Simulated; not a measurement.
# The 1T-PdTe2 bilayer (AA) under a gate, part 2 of 3

How does the 1T-PdTe2 bilayer (AA) take up charge from its gate?

Plane-wave DFT, PBE-D3(BJ), built-in PAW.

So far. Step 2 (Relaxing the slab): The lattice constant a goes from 4.030 to 4.002 Å.

## (3) Gated layer, added electrons 0, start network

The slab is cut off from its images along the normal. A charged sheet stands for each gate, the layer takes the opposite charge, and a barrier ahead of the sheet keeps electrons from leaking to it. The uncharged case sets the zero; a dense mesh is needed because few carriers fill a small part of the zone.

The cell differs from the one that the last finished run ended in (c 47.782 → 46.330 Å).

File input.yaml:

```yaml
crystal:
  lattice:
    - [4.002086028, 0.0, 0.0]
    - [-2.001043014, 3.4659081684, 0.0]
    - [0.0, 0.0, 46.3301631305]
  atoms:
    - { symbol: Te, position: [0.6666666667, 0.3333333333, 0.4144168443] }
    - { symbol: Pd, position: [0.0, 0.0, 0.4449006076] }
    - { symbol: Te, position: [0.3333333333, 0.6666666667, 0.4744100046] }
    - { symbol: Te, position: [0.6666666667, 0.3333333333, 0.5255899954] }
    - { symbol: Pd, position: [0.0, 0.0, 0.5550993924] }
    - { symbol: Te, position: [0.3333333333, 0.6666666667, 0.5855831557] }
  periodic: [true, true, false]
  symmetry: { detect: true }
kpoints:
  mp_grid: { grid: [42, 42, 1] }
  band_path:
    path: [[0, 0, 0], [0.5, 0, 0], [0.33333333, 0.33333333, 0], [0, 0, 0]]
    npoints: 16
hamiltonian:
  xc: pbe
  dispersion: d3bj
scf:
  occupations: { method: fermi_dirac, width: 0.02585 }
  convergence: { dr2_threshold: 1.0e-10 }
output:
  forces: true
  eigenvalues: true
  dos: { projected: true, e_range: [-3, 3], de: 0.01 }
  write_potential: true
  write_density: true
  volumetric_format: npy
  elf: true
external_charges:
  - { charge: 0, barrier: 10, axis: 3, height: 30.63, sigma: 0.25 }
```

Run with:

```sh
> dft run input.yaml --threads 4 --pin off --max-ram 16384MiB --backend cpu --events-out ev --progress --plain --runs-dir out
```

Numbers of over 12 decimals in the logs are rounded to 6 here.

Log:

```text
[...]
Crystal: 6 atoms, lattice volume = 642.639 Å³
Basis set: ecut = 420 eV, 12647 PW (Γ), exchange–correlation on 54×54×640 points (8 copies of the dense FFT grid, shifted against one another)
Bands: 60, of which v1, the nominal top of the filled ones, is band 50 counted from 1 (49 counted from 0)
Symmetry: 6 space group operations
k-points: 169 of 1764 (time reversal used)
[...]
SCF iter   1: F=—  HF=-41869.726326 eV  |F-HF|=—  |Δ(HF+E_count)|=         —  Δρ=2.37e-3  dr2=6.46e-2  ethr=1.77e-3  ⟨swp⟩=21.5  Hψ=81062  notcnv=0  defer=157
[...]
SCF iter  11: F=-41869.712069 eV  HF=-41869.712069 eV  |F-HF|=3.49e-10  |Δ(HF+E_count)|=   4.26e-9  Δρ=4.18e-8  dr2=1.04e-11  ethr=1.00e-12  ⟨swp⟩=28.6  Hψ=85591  notcnv=0
SCF 1 converged in 11 iterations: F = -41869.712069 eV  dr2 = 1.04e-11
[...]
NSCF: frozen V_eff on 49 k-points
[...]
SCF converged after 11 iterations
Free energy (F): -41869.712069 eV
[...]
Internal energy: -41869.705973 eV  (E = F + TS)
E sigma→0 (E₀):  -41869.709021 eV
Entropy (-TS):   -0.006096 eV (-1.016 meV/atom)
Fermi energy:    -4.581547 eV
[...]
--- Forces (eV/Å), atoms and charges each counted from 1 ---
  atom   1  Te     0.00000000    -0.00000000     0.01057000
  atom   2  Pd    -0.00000000    -0.00000000     0.00476417
  atom   3  Te    -0.00000000    -0.00000000    -0.00955328
  atom   4  Te     0.00000000     0.00000000     0.00958347
  atom   5  Pd     0.00000000     0.00000000    -0.00654070
  atom   6  Te    -0.00000000     0.00000000    -0.02694716
  external charge   1     0.00000000     0.00000000     0.01812345
  max |Σ_I F_I| component, the external charges' with the atoms': 3.67e-8 eV/Å
--- Band table (eV; the first three rows and the last of 169) ---
  k-point 0: bands = [... 46 lower, -5.1593, -4.5822, -4.5822, -3.7521, -3.3381, -3.3381, -2.7702, -2.7702, ... 6 higher]
  k-point 1: bands = [... 46 lower, -5.1687, -4.6135, -4.5874, -3.7283, -3.3736, -3.3468, -2.8078, -2.7721, ... 6 higher]
  k-point 2: bands = [... 46 lower, -5.1969, -4.7055, -4.6034, -3.7077, -3.4322, -3.3714, -2.9153, -2.7775, ... 6 higher]
  k-point 168: bands = [... 46 lower, -7.0288, -6.6147, -6.3823, -6.3814, -4.6084, -4.6074, -3.0014, -3.0005, ... 6 higher]
```

Run time: 9.1 min. Hardware: 4 threads of Arm Neoverse N1, shared host; peak memory 4 GiB.

This step gave:

| Item | Value |
| --- | --- |
| energy at zero smearing | -41869.7090 eV |
| potential beyond the upper barrier and gate, less the barrier, from the Fermi level | 4.544 eV |

Running mean over a fixed 2.8 Å (it still follows the layers) of the planar mean; beyond a gate it holds the 10 eV model barrier. The electron's electrostatic potential energy less the Fermi level by z:

z (Å), electron's electrostatic potential energy less the Fermi level (eV) and a bar from the least value:
```
        4        4.6 ###############
        5        4.6 ###############
        6        4.6 ###############
        7        4.6 ###############
        8        4.6 ###############
        9        4.6 ###############
       10        4.6 ###############
       11        4.6 ###############
       12        4.6 ###############
       13        4.6 ###############
       14        4.6 ###############
       15        4.6 ###############
       16        4.6 ###############
       17        3.9 ##############
       18        2.0 ###########
       19       -1.4 ######
       20       -4.8 
       21       -5.1 
       22       -3.0 ###
       23       -0.9 ######
       24       -2.1 #####
       25       -4.8 
       26       -5.1 
       27       -2.8 ###
       28        1.2 ##########
       29        3.2 #############
       30        7.2 ###################
       31       10.9 ########################
       32       14.2 #############################
       33       14.5 ##############################
       34       14.5 ##############################
       35       14.5 ##############################
       36       14.5 ##############################
       37       14.5 ##############################
       38       14.5 ##############################
       39       14.5 ##############################
       40       14.5 ##############################
       41       14.5 ##############################
       42       14.5 ##############################
```

The density of states has structure finer than the step of the table below, so its rows give means over 0.2 eV, whole bins alone (the curve runs from -3 to 1.99 eV). Peaks (eV: height): -2.97: 11.7, -2.56: 9.93, -1.77: 9.96, 0.11: 7.64, 0.79: 9.65, 1.32: 8.95, 1.75: 11.0.

The density of states by energy, zero at the Fermi level; means over each step:

```csv
energy (eV),density of states (states/eV a cell)
-2.8,5.81
-2.6,6.55
-2.4,6.23
-2.2,5.04
-2.0,4.17
-1.8,6.90
-1.6,4.08
-1.4,3.82
-1.2,4.88
-1.0,4.14
-0.8,2.93
-0.6,2.49
-0.4,2.04
-0.2,2.50
0.0,2.95
0.2,4.77
0.4,3.27
0.6,2.83
0.8,5.54
1.0,2.10
1.2,3.84
1.4,4.66
1.6,5.38
1.8,6.02
```

Projected DOS per atom over height of the atomic layer and energy from the Fermi level. Layers: Te Pd Te Te Pd Te from below.

Values in states/eV, 22 rows by 6 columns, each cell a mean:
```
0.44 0.22 0.71 0.71 0.22 0.44
0.98 0.51 1.63 1.63 0.51 0.98
0.68 0.37 1.11 1.11 0.37 0.69
0.67 0.34 0.87 0.88 0.34 0.67
0.54 0.24 0.50 0.50 0.24 0.54
1.09 0.48 0.80 0.80 0.48 1.09
0.57 0.28 0.38 0.38 0.28 0.57
1.02 0.48 0.51 0.51 0.48 1.02
0.92 0.45 0.45 0.45 0.45 0.92
0.67 0.15 0.40 0.40 0.15 0.67
0.55 0.10 0.35 0.35 0.10 0.55
0.63 0.13 0.46 0.46 0.13 0.63
0.74 0.17 0.65 0.65 0.18 0.74
1.17 0.31 0.87 0.87 0.31 1.17
0.94 0.36 0.68 0.68 0.36 0.93
0.84 0.41 0.65 0.65 0.41 0.84
1.41 0.72 0.97 0.97 0.71 1.41
0.84 0.67 0.65 0.65 0.67 0.85
0.90 0.84 0.72 0.72 0.84 0.90
0.94 1.39 0.92 0.92 1.39 0.94
0.76 1.48 0.74 0.74 1.48 0.76
0.55 2.18 0.65 0.65 2.18 0.55
```
Columns: height of the atomic layer (Å) from 19.2 to 27.1 (not evenly spaced); rows upwards: energy from the Fermi level (eV) from -2.98 to 1.97.

The electronic bands at the labelled points (eV, zero at the Fermi level):

```csv
point,band 47,band 48,band 49,band 50,band 51,band 52,band 53,band 54
Γ,-0.58,0.00,0.00,0.83,1.24,1.24,1.81,1.81
halfway,-1.33,-1.27,-0.75,-0.17,-0.07,0.86,1.49,1.79
M,-2.62,-2.32,-1.89,-0.97,0.55,0.77,1.38,1.90
halfway,-2.55,-2.17,-1.73,-1.32,0.29,0.60,1.05,1.77
K,-2.45,-2.03,-1.80,-1.80,-0.03,-0.03,1.58,1.58
halfway,-1.46,-1.30,-1.10,-0.48,0.44,0.74,0.83,1.88
Γ,-0.58,0.00,0.00,0.83,1.24,1.24,1.81,1.81
```

Electrostatic potential energy in the ca plane at fractional y = 0.000, with atoms of Pd within 0.2 Å of it. With pseudopotentials it is smooth inside the atoms' cores, unlike the true potential.

Values in eV, 6 rows by 16 columns, each cell a mean:
```
  0   0   0   0   0   0  -1  -3 -38 -33  -3  -1  -3 -33 -38  -3
  0   0   0   0   0   0  -2  -4  -9  -9  -4  -2  -4  -9  -9  -4
  0   0   0   0   0   0  -3  -9  -4  -5  -9  -4  -9  -5  -4  -9
  0   0   0   0   0   0  -3  -8  -4  -5  -8  -4  -8  -5  -4  -8
  0   0   0   0   0   0  -1  -3 -16 -14  -3  -2  -3 -14 -16  -3
  0   0   0   0   0   0   0  -4 -42 -38  -3  -1  -3 -38 -42  -4
```
Columns run along c (16.0 Å, from fractional 0.26 to 0.60 of the cell; values clipped at the 3rd and 97th percentile), rows up along a (4.0 Å). Atoms in or near the plane, at fractional coordinates: Pd at (0.44, 0.00), Pd at (0.56, 0.00).

ELF in the ca plane at fractional y = 0.000, with atoms of Pd within 0.2 Å of it. It is the smooth field of the valence electrons, not physical close to the nuclei.

Values, 6 rows by 16 columns, each cell a mean:
```
0.00 0.00 0.00 0.00 0.00 0.01 0.06 0.20 0.44 0.42 0.18 0.05 0.18 0.42 0.44 0.20
0.00 0.00 0.00 0.00 0.01 0.08 0.33 0.45 0.29 0.30 0.40 0.18 0.40 0.30 0.29 0.45
0.00 0.00 0.00 0.00 0.02 0.24 0.63 0.56 0.35 0.38 0.53 0.37 0.53 0.38 0.35 0.56
0.00 0.00 0.00 0.00 0.02 0.20 0.58 0.56 0.33 0.37 0.53 0.33 0.53 0.37 0.33 0.56
0.00 0.00 0.00 0.00 0.00 0.04 0.22 0.35 0.31 0.31 0.32 0.12 0.32 0.31 0.31 0.35
0.00 0.00 0.00 0.00 0.00 0.01 0.04 0.19 0.45 0.44 0.16 0.04 0.16 0.44 0.45 0.19
```
Columns run along c (16.0 Å, from fractional 0.26 to 0.60 of the cell), rows up along a (4.0 Å). Atoms in or near the plane, at fractional coordinates: Pd at (0.44, 0.00), Pd at (0.56, 0.00).

Valence density in the ca plane at fractional y = 0.000, with atoms of Pd within 0.2 Å of it. It is the smooth field of the valence electrons, not physical close to the nuclei.

Values in units of 1e0 e/Å³, 6 rows by 16 columns, each cell a mean:
```
0.0 0.0 0.0 0.0 0.0 0.0 0.0 0.2 5.1 4.1 0.1 0.0 0.1 4.1 5.1 0.2
0.0 0.0 0.0 0.0 0.0 0.0 0.1 0.2 0.5 0.5 0.2 0.1 0.2 0.5 0.5 0.2
0.0 0.0 0.0 0.0 0.0 0.0 0.1 0.3 0.2 0.2 0.3 0.2 0.3 0.2 0.2 0.3
0.0 0.0 0.0 0.0 0.0 0.0 0.1 0.3 0.2 0.2 0.3 0.2 0.3 0.2 0.2 0.3
0.0 0.0 0.0 0.0 0.0 0.0 0.0 0.2 1.1 0.9 0.2 0.1 0.2 0.9 1.1 0.2
0.0 0.0 0.0 0.0 0.0 0.0 0.0 0.2 6.9 5.6 0.1 0.0 0.1 5.6 6.9 0.2
```
Columns run along c (16.0 Å, from fractional 0.26 to 0.60 of the cell), rows up along a (4.0 Å). Atoms in or near the plane, at fractional coordinates: Pd at (0.44, 0.00), Pd at (0.56, 0.00).

There is no gap.

## (4) Gated layer, added electrons 1×10¹³ per cm², start atoms

input.yaml, the sections that differ from step 3:

```yaml
total_charge: -0.013871
kpoints:
  mp_grid: { grid: [42, 42, 1] }
output:
  forces: true
  eigenvalues: true
  write_potential: true
  write_density: true
  volumetric_format: npy
external_charges:
  - { charge: 0, barrier: 10, axis: 3, height: 30.63, sigma: 0.25 }
  - { charge: 0.013871, axis: 3, height: 32.13, sigma: 0.5 }
# crystal, hamiltonian, scf: as in step 3
```

Log:

```text
[...]
Crystal: 6 atoms, lattice volume = 642.639 Å³
Basis set: ecut = 420 eV, 12647 PW (Γ), exchange–correlation on 54×54×640 points (8 copies of the dense FFT grid, shifted against one another)
Bands: 61, of which v1, the nominal top of the filled ones, is band 50 counted from 1 (49 counted from 0)
Symmetry: 6 space group operations
k-points: 169 of 1764 (time reversal used)
[...]
SCF iter   1: F=—  HF=-41876.078545 eV  |F-HF|=—  |Δ(HF+E_count)|=         —  Δρ=7.02e-2  dr2=4.73e1  ethr=3.10e-3  ⟨swp⟩=21.2  Hψ=81744  notcnv=0
[...]
SCF iter  14: F=-41869.770839 eV  HF=-41869.770839 eV  |F-HF|=2.18e-10  |Δ(HF+E_count)|=   1.16e-9  Δρ=4.29e-8  dr2=2.12e-11  ethr=1.00e-12  ⟨swp⟩=11.4  Hψ=64474  notcnv=0
SCF 1 converged in 14 iterations: F = -41869.770839 eV  dr2 = 2.12e-11
[...]
SCF converged after 14 iterations
Free energy (F): -41869.770839 eV
[...]
Internal energy: -41869.764608 eV  (E = F + TS)
E sigma→0 (E₀):  -41869.767724 eV
Entropy (-TS):   -0.006231 eV (-1.038 meV/atom)
Fermi energy:    -4.249097 eV
[...]
--- Forces (eV/Å), atoms and charges each counted from 1 ---
  atom   1  Te     0.00000000    -0.00000000     0.00934422
  atom   2  Pd    -0.00000000    -0.00000000     0.00425011
  atom   3  Te    -0.00000000    -0.00000000    -0.00680408
  atom   4  Te     0.00000000     0.00000000     0.00174227
  atom   5  Pd    -0.00000000     0.00000000    -0.00545120
  atom   6  Te    -0.00000000     0.00000000    -0.02200765
  external charge   1     0.00000000     0.00000000     0.02018030
  external charge   2     0.00000000     0.00000000    -0.00125387
  max |Σ_I F_I| component, the external charges' with the atoms': 1.03e-7 eV/Å
--- Band table (eV; the first three rows and the last of 169) ---
  k-point 0: bands = [... 46 lower, -4.8288, -4.2523, -4.2523, -3.4276, -3.0085, -3.0085, -2.4401, -2.4401, ... 7 higher]
  k-point 1: bands = [... 46 lower, -4.8382, -4.2837, -4.2574, -3.4034, -3.0442, -3.0172, -2.4777, -2.4420, ... 7 higher]
  k-point 2: bands = [... 46 lower, -4.8664, -4.3761, -4.2734, -3.3811, -3.1039, -3.0419, -2.5853, -2.4474, ... 7 higher]
  k-point 168: bands = [... 46 lower, -6.6975, -6.2859, -6.0575, -6.0499, -4.2836, -4.2783, -2.6753, -2.6733, ... 7 higher]
```

Elapsed: 10 min, on 4 threads; peak memory 4.1 GiB.

Numbers from this step:

- energy at zero smearing: -41869.7677 eV
- potential beyond the upper barrier and gate, less the barrier, from the Fermi level: 3.879 eV

Against the uncharged case this takes +0.67 V.

## (5) Gated layer, added electrons 3×10¹³ per cm², start atoms

Changes to input.yaml since step 4:

```diff
@@ -14,3 +14,3 @@
   symmetry: { detect: true }
-total_charge: -0.013871
+total_charge: -0.041613
 kpoints:
@@ -31,2 +31,2 @@
   - { charge: 0, barrier: 10, axis: 3, height: 30.63, sigma: 0.25 }
-  - { charge: 0.013871, axis: 3, height: 32.13, sigma: 0.5 }
+  - { charge: 0.041613, axis: 3, height: 32.13, sigma: 0.5 }
```

Log:

```text
[...]
Crystal: 6 atoms, lattice volume = 642.639 Å³
Basis set: ecut = 420 eV, 12647 PW (Γ), exchange–correlation on 54×54×640 points (8 copies of the dense FFT grid, shifted against one another)
Bands: 61, of which v1, the nominal top of the filled ones, is band 50 counted from 1 (49 counted from 0)
Symmetry: 6 space group operations
k-points: 169 of 1764 (time reversal used)
[...]
--- Band table (eV; the first three rows and the last of 169) ---
  k-point 0: bands = [... 46 lower, -4.1751, -3.5997, -3.5997, -2.7864, -2.3566, -2.3566, -1.7869, -1.7869, ... 7 higher]
  k-point 1: bands = [... 46 lower, -4.1845, -3.6313, -3.6048, -2.7613, -2.3927, -2.3653, -1.8246, -1.7887, ... 7 higher]
  k-point 2: bands = [... 46 lower, -4.2126, -3.7245, -3.6208, -2.7354, -2.4548, -2.3900, -1.9323, -1.7942, ... 7 higher]
  k-point 168: bands = [... 46 lower, -6.0424, -5.6354, -5.4148, -5.3941, -3.6412, -3.6274, -2.0320, -2.0242, ... 7 higher]
[key lines of the parts left out:]
SCF converged after 18 iterations
Free energy (F): -41869.862983 eV
Fermi energy:    -3.591874 eV
```

Wall time 13 min (4 threads); peak memory 4.1 GiB.

Against the uncharged case this takes +1.98 V.

## (6) Gated layer, added electrons 6×10¹³ per cm², start atoms

Changes to input.yaml since step 5:

```diff
@@ -14,3 +14,3 @@
   symmetry: { detect: true }
-total_charge: -0.041613
+total_charge: -0.083225
 kpoints:
@@ -31,2 +31,2 @@
   - { charge: 0, barrier: 10, axis: 3, height: 30.63, sigma: 0.25 }
-  - { charge: 0.041613, axis: 3, height: 32.13, sigma: 0.5 }
+  - { charge: 0.083225, axis: 3, height: 32.13, sigma: 0.5 }
```

Log:

```text
[...]
Crystal: 6 atoms, lattice volume = 642.639 Å³
Basis set: ecut = 420 eV, 12647 PW (Γ), exchange–correlation on 54×54×640 points (8 copies of the dense FFT grid, shifted against one another)
Bands: 61, of which v1, the nominal top of the filled ones, is band 50 counted from 1 (49 counted from 0)
Symmetry: 6 space group operations
k-points: 169 of 1764 (time reversal used)
[...]
--- Band table (eV; the first three rows and the last of 169) ---
  k-point 0: bands = [... 46 lower, -3.2154, -2.6413, -2.6413, -1.8470, -1.3994, -1.3994, -0.8273, -0.8273, ... 7 higher]
  k-point 1: bands = [... 46 lower, -3.2248, -2.6733, -2.6465, -1.8204, -1.4361, -1.4080, -0.8651, -0.8292, ... 7 higher]
  k-point 2: bands = [... 46 lower, -3.2529, -2.7676, -2.6625, -1.7887, -1.5022, -1.4328, -0.9731, -0.8347, ... 7 higher]
  k-point 168: bands = [... 46 lower, -5.0802, -4.6800, -4.4708, -4.4308, -2.6980, -2.6716, -1.0879, -1.0711, ... 7 higher]
[key lines of the parts left out:]
SCF converged after 14 iterations
Free energy (F): -41869.938805 eV
Fermi energy:    -2.627910 eV
```

The job ended after 11 min (4 threads; peak memory 4.1 GiB).

Against the uncharged case this takes +3.91 V.

## (7) Gated layer, added electrons 10×10¹³ per cm², start atoms

Changes to input.yaml since step 6:

```diff
@@ -14,3 +14,3 @@
   symmetry: { detect: true }
-total_charge: -0.083225
+total_charge: -0.138709
 kpoints:
@@ -31,2 +31,2 @@
   - { charge: 0, barrier: 10, axis: 3, height: 30.63, sigma: 0.25 }
-  - { charge: 0.083225, axis: 3, height: 32.13, sigma: 0.5 }
+  - { charge: 0.138709, axis: 3, height: 32.13, sigma: 0.5 }
```

Log:

```text
[...]
Crystal: 6 atoms, lattice volume = 642.639 Å³
Basis set: ecut = 420 eV, 12647 PW (Γ), exchange–correlation on 54×54×640 points (8 copies of the dense FFT grid, shifted against one another)
Bands: 61, of which v1, the nominal top of the filled ones, is band 50 counted from 1 (49 counted from 0)
Symmetry: 6 space group operations
k-points: 169 of 1764 (time reversal used)
[...]
--- Band table (eV; the first three rows and the last of 169) ---
  k-point 0: bands = [... 46 lower, -1.9836, -1.4109, -1.4109, -0.6469, -0.1704, -0.1704, 0.4053, 0.4053, ... 7 higher]
  k-point 1: bands = [... 46 lower, -1.9930, -1.4433, -1.4161, -0.6180, -0.2082, -0.1791, 0.3674, 0.4034, ... 7 higher]
  k-point 2: bands = [... 46 lower, -2.0209, -1.5392, -1.4320, -0.5773, -0.2807, -0.2039, 0.2591, 0.3979, ... 7 higher]
  k-point 168: bands = [... 46 lower, -3.8446, -3.4528, -3.2579, -3.1936, -1.4872, -1.4446, 0.1232, 0.1525, ... 7 higher]
[key lines of the parts left out:]
SCF converged after 17 iterations
Free energy (F): -41869.927113 eV
Fermi energy:    -1.392865 eV
```

Elapsed: 12 min, on 4 threads; peak memory 4 GiB.

Running mean over a fixed 2.8 Å (it still follows the layers) of the planar mean; beyond a gate it holds the 10 eV model barrier. Table of electron's electrostatic potential energy less the Fermi level by z:

```csv
z (Å),electron's electrostatic potential energy less the Fermi level (eV)
4,4.63
6,4.63
8,4.63
10,4.63
12,4.63
14,4.63
16,4.58
18,2.02
20,-4.78
22,-2.96
24,-2.14
26,-5.10
28,0.826
30,4.52
32,8.61
34,8.16
36,8.15
38,8.15
40,8.15
42,8.15
```

Against the uncharged case this takes +6.39 V.

## (8) Gated layer, added electrons -1×10¹³ per cm², start atoms

Changes to input.yaml since step 7:

```diff
@@ -14,3 +14,3 @@
   symmetry: { detect: true }
-total_charge: -0.138709
+total_charge: 0.013871
 kpoints:
@@ -31,2 +31,2 @@
   - { charge: 0, barrier: 10, axis: 3, height: 30.63, sigma: 0.25 }
-  - { charge: 0.138709, axis: 3, height: 32.13, sigma: 0.5 }
+  - { charge: -0.013871, axis: 3, height: 32.13, sigma: 0.5 }
```

Log:

```text
[...]
Crystal: 6 atoms, lattice volume = 642.639 Å³
Basis set: ecut = 420 eV, 12647 PW (Γ), exchange–correlation on 54×54×640 points (8 copies of the dense FFT grid, shifted against one another)
Bands: 60, of which v1, the nominal top of the filled ones, is band 50 counted from 1 (49 counted from 0)
Symmetry: 6 space group operations
k-points: 169 of 1764 (time reversal used)
[...]
--- Band table (eV; the first three rows and the last of 169) ---
  k-point 0: bands = [... 46 lower, -5.4920, -4.9144, -4.9144, -4.0789, -3.6699, -3.6699, -3.1026, -3.1026, ... 6 higher]
  k-point 1: bands = [... 46 lower, -5.5015, -4.9455, -4.9195, -4.0556, -3.7052, -3.6786, -3.1402, -3.1045, ... 6 higher]
  k-point 2: bands = [... 46 lower, -5.5297, -5.0371, -4.9355, -4.0367, -3.7627, -3.7032, -3.2475, -3.1099, ... 6 higher]
  k-point 168: bands = [... 46 lower, -7.3619, -6.9456, -6.7151, -6.7093, -4.9387, -4.9355, -3.3317, -3.3281, ... 6 higher]
[key lines of the parts left out:]
SCF converged after 14 iterations
Free energy (F): -41869.644746 eV
Fermi energy:    -4.916345 eV
```

Run time: 9.8 min. Hardware: 4 threads; peak memory 4 GiB.

Against the uncharged case this takes -0.67 V.

(Continued in part 3 of 3.)

[Logs are printed without paths, hosts, clocks, repeated set-up lines and the standing remarks that a program may print on its own settings, such as how far it seeks lower states.]

[Hosts, paths, dates, database ids (printed as entryN), source tags and the programs' standing remarks are cut or masked in the printed files.]

[Maps of the electrostatic potential energy from the program leave out the sawtooth potential of an applied field or a dipole correction, so their vacuum need not be flat; planar profiles and work functions include it.]
